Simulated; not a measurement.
# Molecular dynamics of generalised stacking fault on (110) of a LiCl-LiBr solid solution (56 atoms)

Wanted: a short trajectory of generalised stacking fault on (110) of a LiCl-LiBr solid solution (56 atoms) with its pair distributions.

Method: Kohn-Sham DFT, LDA, PAW (set soft_2), plane waves.

This is a report of a sequence of runs, with most program output left out.

## Step 1: Starting point

The cell holds 56 atoms: 28 Li, 10 Br and 18 Cl. Its edges and angles: a = 7.448 Å, b = 5.266 Å, c = 26.415 Å, α = 90.0°, β = 83.9°, γ = 90.0°. It derives from LiCl and LiBr. Rock-salt LiCl lattice (a = 5.2663 Å, the value set for the mixture), cell with z along [110], 2 x 1 x 7 periods; the third cell vector is tilted by 0.750 of 1/2[1-10] and lengthened by 0.2 Å, so the cell holds one fault; displaced by a Gaussian of 0.01 Å; 10 of 28 Cl sites given to Br at random (lattice constant by Vegard's rule between LiCl and LiBr).

Limits known from the start: The cell is under 6 Å thick along one periodic direction, so every atom has periodic images of itself close by, which move with it and show among its neighbours and in g(r). The host structure and its lattice constant were typed by rule, without a check against the phase diagram.

## Step 2: Single point at the start

The forces at the start show how far the geometry lies from a minimum of this functional.

input.yaml reads:

```yaml
crystal:
  lattice:
    - [7.44767, 0.0, 0.0]
    - [0.0, 5.2663, 0.0]
    - [2.79288, 0.0, 26.26686]
  atoms:
    - { symbol: Li, position: [0.62979, 0.00218, 0.992] }
    - { symbol: Br, position: [0.72329, 0.0014, 0.07085] }
    - { symbol: Li, position: [0.94731, 0.99891, 0.14148] }
    - { symbol: Cl, position: [0.66925, 0.00223, 0.21221] }
    - { symbol: Li, position: [0.89476, 0.00101, 0.28303] }
    - { symbol: Cl, position: [0.61642, 0.00063, 0.35393] }
    - { symbol: Li, position: [0.83919, 0.00064, 0.42515] }
    - { symbol: Cl, position: [0.56388, 0.00185, 0.49638] }
[... 44 atom lines left out ...]
    - { symbol: Li, position: [0.45755, 0.50001, 0.77954] }
    - { symbol: Br, position: [0.17897, 0.50152, 0.85002] }
    - { symbol: Li, position: [0.40358, 0.49745, 0.92088] }
    - { symbol: Br, position: [0.12703, 0.50399, 0.99235] }
kpoints:
  mp_grid: { grid: [1, 2, 1] }
hamiltonian:
  xc: lda
scf:
  occupations: { method: fermi_dirac, width: 0.05 }
output:
  forces: true
```

Started as:

```
dft run input.yaml --threads 4 --pin off --max-ram 8192MiB --backend cpu --events-out ev --progress --plain --runs-dir out
```

Wall time 6.8 s (4 threads of Intel Xeon Platinum 8488C (Sapphire Rapids), shared host); peak memory 2.3 GiB; 25 s of CPU time.

Read from the output:

* free energy: -51471.9262 eV
* free energy per atom: -919.1415 eV/atom
* SCF cycles: 7
* r.m.s. force component: 0.1939 eV/Å
* longest force: 1.019 eV/Å
* Fermi energy: 4.414 eV

The r.m.s. force component of 0.19 eV/Å sets the starting point.

Neighbours are counted within 3.06 Å (Li-Cl), 3.02 Å (Li-Br).

Length of the force by element and coordination:

```tsv
element	coordination	atoms	mean length of the force (eV/Å)	spread	least	most
Br	all	10	0.32	0.395	0.0186	0.974
Br	5	3	0.921	0.0432	0.869	0.974
Br	6	7	0.0623	0.0286	0.0186	0.114
Cl	all	18	0.0776	0.106	0.0248	0.503
Cl	5	1	0.503	0	0.503	0.503
Cl	6	17	0.0526	0.0251	0.0248	0.118
Li	all	28	0.242	0.252	0.0117	1.02
Li	5	4	0.76	0.298	0.267	1.02
Li	6	24	0.156	0.0857	0.0117	0.250
```

## Step 3: Dynamics started at 600 K

A Nosé–Hoover thermostat steers the temperature while disturbing the dynamics little. The time step is 1.0 fs.

input.yaml, as its differences from that of step 2:

```diff
@@ -15 +15,8 @@
   forces: true
+md:
+  timestep: 1.0
+  n_steps: 86
+  ensemble: nvt_nose_hoover
+  temperature: 600
+  initial_velocities: maxwell_boltzmann
+  seed: 5597
```

Run time: 5.6 min. Hardware: 4 threads; peak memory 2.5 GiB.

The program notes that it switched symmetry off.

The trajectory, sampled:

```tsv
time (fs)	T (K)	potential (meV/atom)	conserved (meV/atom)
0.0	600	0.0	0.00
6.0	602	-0.3	0.00
11.0	581	2.5	0.00
17.0	522	9.9	0.00
23.0	437	20.8	0.00
29.0	353	31.6	0.01
34.0	308	37.5	0.01
40.0	297	39.3	0.01
46.0	318	37.1	0.00
52.0	344	34.5	0.00
57.0	355	33.8	0.00
63.0	349	35.6	0.00
69.0	332	38.9	0.01
75.0	323	41.1	0.01
80.0	333	40.8	0.01
86.0	363	38.3	0.01
```

Mean square displacement from the first frame to the last: Li 0.15 Å², Br 0.094 Å², Cl 0.12 Å².

Mean square displacement against time lag:

```tsv
time lag (fs)	Br (Å²)	Cl (Å²)	Li (Å²)
1.0	1.5e-5	2.5e-5	1.4e-4
2.0	6.0e-5	1.0e-4	5.4e-4
4.0	2.4e-4	4.0e-4	0.00215
6.0	5.4e-4	9.0e-4	0.00478
8.0	9.6e-4	0.00159	0.00837
9.0	0.00121	0.00200	0.0105
11.0	0.00181	0.00296	0.0154
13.0	0.00252	0.00410	0.0212
15.0	0.00335	0.00541	0.0276
16.0	0.00381	0.00613	0.0310
18.0	0.00482	0.00768	0.0383
20.0	0.00594	0.00939	0.0460
22.0	0.00718	0.0112	0.0540
23.0	0.00784	0.0122	0.0580
25.0	0.00925	0.0143	0.0663
27.0	0.0108	0.0165	0.0745
29.0	0.0124	0.0188	0.0827
30.0	0.0133	0.0200	0.0867
32.0	0.0151	0.0225	0.0945
34.0	0.0170	0.0251	0.102
36.0	0.0190	0.0278	0.109
37.0	0.0200	0.0292	0.112
39.0	0.0222	0.0320	0.119
41.0	0.0244	0.0349	0.124
43.0	0.0268	0.0379	0.129
```

Over the second half of 86 fs the temperature averages 337 K with swings of 14 K r.m.s. The conserved energy stays within 0.017 meV/atom, peak to peak. From first frame to last Li has the largest mean square displacement, 0.15 Å² at the end; the farthest move is 0.75 Å. The mean temperature of 337 K lies well off the 600 K of the input, so the thermostat hasn't yet brought the run to equilibrium. The run spans 0.09 ps, too short for its means to be equilibrium values.

## Step 4: Distances and neighbours late in the run

The g(r) is a mean over the second half; what follows it is taken at the last frame.

Bonds before and after, by the cutoffs listed below:

```tsv
pair	bonds before	bonds after	mean before (Å)	mean after (Å)	spread before (Å)	spread after (Å)
Li-Br	57	57	2.613	2.662	0.084	0.165
```

Density 2.63 g/cm³, 18.40 Å³ an atom.

Mean of 16 frames. Pair distribution functions g(r), in bins of 0.2 Å:

```tsv
r (Å)	total	Li-Li	Li-Cl	Li-Br	Cl-Cl	Cl-Br	Br-Br
2.10	0.08	0.00	0.24	0.00	0.00	0.00	0.00
2.30	1.19	0.00	3.37	0.62	0.00	0.00	0.00
2.50	2.06	0.00	4.08	4.17	0.00	0.00	0.00
2.70	1.68	0.00	2.92	4.13	0.00	0.00	0.00
2.90	0.92	0.05	1.61	2.17	0.00	0.00	0.00
3.10	0.43	0.51	0.68	0.45	0.00	0.00	0.00
3.30	0.71	1.63	0.04	0.19	1.69	0.58	0.56
3.50	1.50	3.16	0.07	0.19	3.28	2.17	2.01
3.70	1.92	2.65	0.03	0.16	3.98	4.97	7.40
3.90	1.39	2.23	0.23	0.25	3.18	2.96	1.37
4.10	0.75	1.29	0.45	0.38	0.63	1.01	1.25
4.30	0.76	0.80	0.94	1.02	0.19	0.38	0.26
4.50	0.89	0.33	1.64	1.42	0.07	0.15	0.00
4.70	0.74	0.24	1.23	1.52	0.03	0.06	0.00
4.90	0.45	0.31	0.68	0.61	0.20	0.15	0.15
5.10	0.45	0.48	0.33	0.33	0.56	0.82	0.50
5.30	1.08	1.47	0.60	0.35	2.36	1.01	3.07
5.50	0.83	0.43	1.48	1.08	0.18	0.34	0.16
5.70	1.31	0.35	2.42	2.35	0.02	0.15	0.02
5.90	1.65	0.70	2.69	2.87	0.40	0.30	0.50
6.10	1.42	1.22	1.74	1.87	0.90	0.95	0.68
6.30	1.52	1.91	0.81	0.84	2.21	2.87	2.68
6.50	1.27	1.81	0.40	0.43	2.61	2.52	1.63
6.70	0.78	1.57	0.06	0.14	1.32	1.33	1.81
6.90	0.45	0.92	0.08	0.05	0.91	0.68	0.42
7.10	0.31	0.56	0.06	0.15	0.40	0.51	0.86
7.30	0.47	0.73	0.22	0.26	0.59	0.89	0.30
7.50	1.04	1.26	0.75	0.79	1.69	0.96	2.02
```

Bonds by pair of elements; cutoffs follow the first minimum of g(r), held within bounds set by covalent radii, and pairs that aren't listed don't count as bonded:

```tsv
pair A-B	cutoff (Å)	bonds	mean length (Å)	spread (Å)	shortest (Å)	B about A	A about B
Li-Cl	3.06	100	2.60	0.195	2.15	3.57	5.56
Li-Br	3.3	57	2.66	0.165	2.34	2.04	5.7
```

The cutoff for Li-Cl falls short of the minimum of g(r), so counts run low and odd coordinations can be artefacts.

How many atoms have how many bonded neighbours:

```tsv
element	mean	3	4	5	6
Br	5.7	0	0	3	7
Cl	5.56	0	1	6	11
Li	5.61	1	1	6	20
```

Bond angles (no mean is given where the spread exceeds 20°):

```tsv
angle	count	mean (°)	spread (°)
Li-Cl-Li	231	-	-
Br-Li-Cl	164	-	-
Cl-Li-Cl	154	-	-
Li-Br-Li	135	-	-
Br-Li-Br	51	-	-
```

Bond length by coordination (bonds to H left out):

```tsv
element	coordination	atoms	mean bond length (Å)
Br	5	3	2.65
Br	6	7	2.67
Cl	4	1	2.44
Cl	5	6	2.59
Cl	6	11	2.61
Li	3	1	2.26
Li	4	1	2.57
Li	5	6	2.61
Li	6	20	2.63
```

## Step 5: Single point at the last frame

The last frame is solved once more, with the analyses that the dynamics left out.

input.yaml reads:

```yaml
crystal:
  lattice:
    - [7.44767, 0.0, 0.0]
    - [0.0, 5.2663, 0.0]
    - [2.79288, 0.0, 26.26686]
  atoms:
    - { symbol: Li, position: [0.61846, 0.99948, 0.98803] }
    - { symbol: Br, position: [0.76181, 0.00858, 0.06285] }
    - { symbol: Li, position: [0.93847, 0.98073, 0.13613] }
    - { symbol: Cl, position: [0.68401, 0.98513, 0.21526] }
    [... 46 atom lines left out ...]
    - { symbol: Li, position: [0.53105, 0.49095, 0.62796] }
    - { symbol: Br, position: [0.25365, 0.46367, 0.70722] }
    - { symbol: Li, position: [0.41739, 0.4752, 0.77868] }
    - { symbol: Br, position: [0.14637, 0.53756, 0.84679] }
    - { symbol: Li, position: [0.3676, 0.52113, 0.92366] }
    - { symbol: Br, position: [0.10359, 0.4717, 0.99152] }
kpoints:
  mp_grid: { grid: [2, 3, 1] }
hamiltonian:
  xc: lda
scf:
  occupations: { method: fermi_dirac, width: 0.05 }
output:
  forces: true
  stress: true
  populations: true
  dos:
    method: { smearing: { sigma: 0.15 } }
    de: 0.1
    projected: { site_lists: { Br: [Br], Cl: [Cl], Li: [Li] } }
  eigenvalues: true
  write_density: true
  write_potential: true
  volumetric_format: npy
  elf: true
```

The job ended after 45 s (4 threads; peak memory 3 GiB; 2.4 min of CPU time).

The run gave:

* free energy: -51472.2586 eV
* free energy per atom: -919.1475 eV/atom
* SCF cycles: 8
* pressure: -1.4 GPa
* r.m.s. force component: 0.3065 eV/Å
* longest force: 1.01 eV/Å
* Fermi energy: 4.355 eV
* gap (highest filled to lowest empty level): 4.102 eV
* spilling of the projection: 0.007474

Length of the force by element:

```tsv
element	coordination	atoms	mean length of the force (eV/Å)	spread	least	most
Br	all	10	0.581	0.277	0.0881	1.01
Cl	all	18	0.561	0.258	0.138	0.987
Li	all	28	0.371	0.182	0.0778	0.860
```

Löwdin charges by element (they lack the spilled electrons, 0.037 e an atom on average):

```tsv
element	coordination	atoms	mean charge (e)	spread	least	most
Br	all	10	-0.530	0.009	-0.545	-0.515
Cl	all	18	-0.607	0.0083	-0.625	-0.596
Li	all	28	0.654	0.0137	0.617	0.684
```

States in the cell by windows of 1 eV, zero at the Fermi level; the larger projections on atomic orbitals stand beside the total:

```tsv
from (eV)	to (eV)	total	Cl p	Br p	Li s
-10	-7	0.0	0.0	0.0	0.0
-7	-6	3.4	2.0	1.1	0.3
-6	-5	38.6	24.9	10.2	2.8
-5	-4	46.7	29.4	14.6	1.7
-4	-3	54.2	34.9	17.8	0.6
-3	-2	24.8	11.6	12.8	0.1
-2	-1	0.2	0.0	0.2	0.0
-1	1	0.0	0.0	0.0	0.0
1	2	0.2	0.0	0.0	0.1
2	3	3.9	0.2	0.1	1.6
3	4	16.6	0.5	0.4	5.9
4	5	31.3	0.7	0.5	10.0
```

Between -26 and -10 eV lie 56 more states.

The stored curve holds about 224 of the 280 electrons; the rest, give or take the few that broadening carries across the Fermi level, lie in deeper levels below its range.

The levels nearest the highest filled one (over half full), pooled over k-points and spins:

```tsv
level less the highest filled one (eV)	occupation
-0.210	2
-0.0997	2
-0.043	2
-0.0126	2
-0.0073	2
0	2
4.10	0
4.69	0
4.78	0
4.83	0
4.96	0
4.97	0
```

Valence density in the ca plane at fractional y = 0.014, with atoms of Li and Br and Cl within 0.2 Å of it. It is the smooth field of the valence electrons, not physical close to the nuclei.

Ten steps, logarithmic in the rise over the least value, from '0' (0.0 e/Å³) to '9' (6.9 e/Å³), each cell a mean:
```
21000235554210135666421125656652100134553210
23300122332221123444310024666642101246665310
38840001111576111222111112455432432356666420
38960011111697200111167511233224884246666421
25631123322365111111289710011114995235665321
21101245543211123332268610110001552113333223
31002366665211245654222212222100000001121278
42002466566311356665310124554210000011111389
42001366666311356665311135666420000233321157
31001246665311246665311246666531001356653111
21111124443200134553210146666531002466664200
11675111221100012322100135666531012466565310
02898200000133001110000123454321112466665310
01586100000377300000003542222214642345654200
10122112211388411110016982111117983123432210
21001234432145222322116983110016972011113651
31001356654211234554212442222111430000015984
42002466665311246665421113444310000000004884
42102466565311256666521124666531000001111331
32001356665311246666521135666642000012322100
```
Columns run along c (16.0 Å, from fractional 0.39 to 1.00 of the cell), rows up along a (7.4 Å). Atoms in or near the plane, at fractional coordinates: Li at (0.99, 0.62), Li at (0.42, 0.83), Cl at (0.50, 0.60), Li at (0.70, 0.76), Cl at (0.77, 0.49), Li at (0.84, 0.78), Cl at (0.91, 0.41), Li at (0.97, 0.15), Li at (0.44, 0.36), Cl at (0.50, 0.07), Cl at (0.64, 0.04), Li at (0.72, 0.24), Cl at (0.77, 0.98), Li at (0.84, 0.24).

Electrostatic potential energy in the ca plane at fractional y = 0.014, with atoms of Li and Br and Cl within 0.2 Å of it. With pseudopotentials it is smooth inside the atoms' cores, unlike the true potential.

Ten even steps from '0' (-45 eV) to '9' (8 eV), each cell a mean:
```
99999997679999997325899997100289999998789999
87789999999878999888999998411489999984237999
74469999998645899999988899877888678972004899
63358999998534799999854689999986346884115899
86579999999756899999742489999996336897567999
98899987789988999999854589999998667999999877
99999962138999987679987899999999889999999753
99999940006999973137999998888999999999999742
99999950016999972016999996325899999999999864
99999985348999984237999984001699999975589988
99888999899999998789999995001699999830038999
98546899999999999999999997424799999820017999
97424799999877899999999899888998889851037999
98645899999744799999987568999986568986578999
99878999999744699999985247999984247999888889
99999998899866899999985347999985347999987568
99999974469999998779998668999997678999986336
89999830027999985226999999888999889999986436
89999830016999972002899998534799999999998778
99999961037999983002799997100489999999999999
```
Columns run along c (16.0 Å, from fractional 0.39 to 1.00 of the cell; values clipped at the 3rd and 97th percentile), rows up along a (7.4 Å). Atoms in or near the plane, at fractional coordinates: Li at (0.99, 0.62), Li at (0.42, 0.83), Cl at (0.50, 0.60), Li at (0.70, 0.76), Cl at (0.77, 0.49), Li at (0.84, 0.78), Cl at (0.91, 0.41), Li at (0.97, 0.15), Li at (0.44, 0.36), Cl at (0.50, 0.07), Cl at (0.64, 0.04), Li at (0.72, 0.24), Cl at (0.77, 0.98), Li at (0.84, 0.24).

Mean Löwdin charges: Br -0.53, Cl -0.61, Li +0.65 e (they miss 0.75 % of the electrons, so they add up to more than the cell's charge).

Local excerpt of 16 atoms (numbers count through the whole input) about Br16, which bears the longest force; x, y, z are measured from there.

```tsv
atom	x	y	z	distance (Å)	bonds	Löwdin charge (e)	Fx	Fy	Fz (eV/Å)
Br16	0.00	0.00	0.00	0.00	5	-0.55	-0.46	0.44	-0.78
Li17	1.86	0.34	1.60	2.47	6	0.63	-0.03	0.01	0.28
Li29	-0.45	-2.52	0.29	2.58	5	0.64	0.20	-0.11	-0.01
Li3	-2.18	0.08	1.38	2.58	6	0.64	0.21	0.09	0.54
Li29	-0.45	2.74	0.29	2.79	5	0.64	0.20	-0.11	-0.01
Li15	-1.10	0.10	-3.04	3.23	5	0.66	-0.29	-0.03	0.31
Br44	1.48	-2.26	1.83	3.26	5	-0.54	0.45	-0.48	-0.19
Cl18	-0.35	0.46	3.44	3.48	6	-0.62	-0.19	-0.23	0.10
Li1	2.47	0.18	-2.52	3.53	5	0.66	-0.32	-0.03	-0.28
Br2	-3.70	0.23	-0.55	3.75	5	-0.54	0.15	-0.07	0.47
Br2	3.75	0.23	-0.55	3.79	5	-0.54	0.15	-0.07	0.47
Br56	-1.36	-2.60	-2.42	3.80	6	-0.52	0.28	0.00	0.24
Br44	1.48	3.01	1.83	3.82	5	-0.54	0.45	-0.48	-0.19
Br56	-1.36	2.67	-2.42	3.85	6	-0.52	0.28	0.00	0.24
Cl30	-2.25	2.62	1.77	3.88	6	-0.60	-0.01	0.43	-0.45
Cl30	-2.25	-2.65	1.77	3.90	6	-0.60	-0.01	0.43	-0.45
```

The column of bonds counts only the pairs Li-Cl within 3.06 Å, Li-Br within 3.30 Å; other neighbours, such as metal atoms beside each other in a compound, aren't counted, and periodic images can show an atom twice.

## Step 6: What came out

- mean temperature, second half: 337.3 K
- temperature swing, second half: 14.02 K
- slope of the conserved energy against time, by least squares: 0.1152 meV/atom/ps
- free energy per atom: -919.1475 eV/atom
- density: 2.63 g/cm³
- pressure: -1.4 GPa
- r.m.s. force component: 0.3065 eV/Å
- gap (highest filled to lowest empty level): 4.102 eV
- wall time of the 3 DFT runs: 6.4 min

What this shows: Over the second half of 86 fs the temperature averages 337 K with swings of 14 K r.m.s. The conserved energy stays within 0.017 meV/atom, peak to peak. The mean temperature of 337 K lies well off the 600 K of the input, so the thermostat hasn't yet brought the run to equilibrium. The run spans 0.09 ps, too short for its means to be equilibrium values. Between filled and empty levels lie 4.10 eV on the run's k-points; the mesh holds the band edges only if they fold onto it, so the gap at this level can be narrower or closed, while local or semilocal functionals tend to narrow gaps against experiment.

**Limits.** The dynamics ran on a 1×2×1 mesh and the single point on 2×3×1, so their forces and energies differ by that too. The pressure of a single frame lacks the kinetic term, about 0.25 GPa here.

[Logs are printed without paths, hosts, clocks, repeated set-up lines and the standing remarks that a program may print on its own settings, such as how far it seeks lower states.]

[Hosts, paths, dates, database ids (printed as entryN), source tags and the programs' standing remarks are cut or masked in the printed files.]
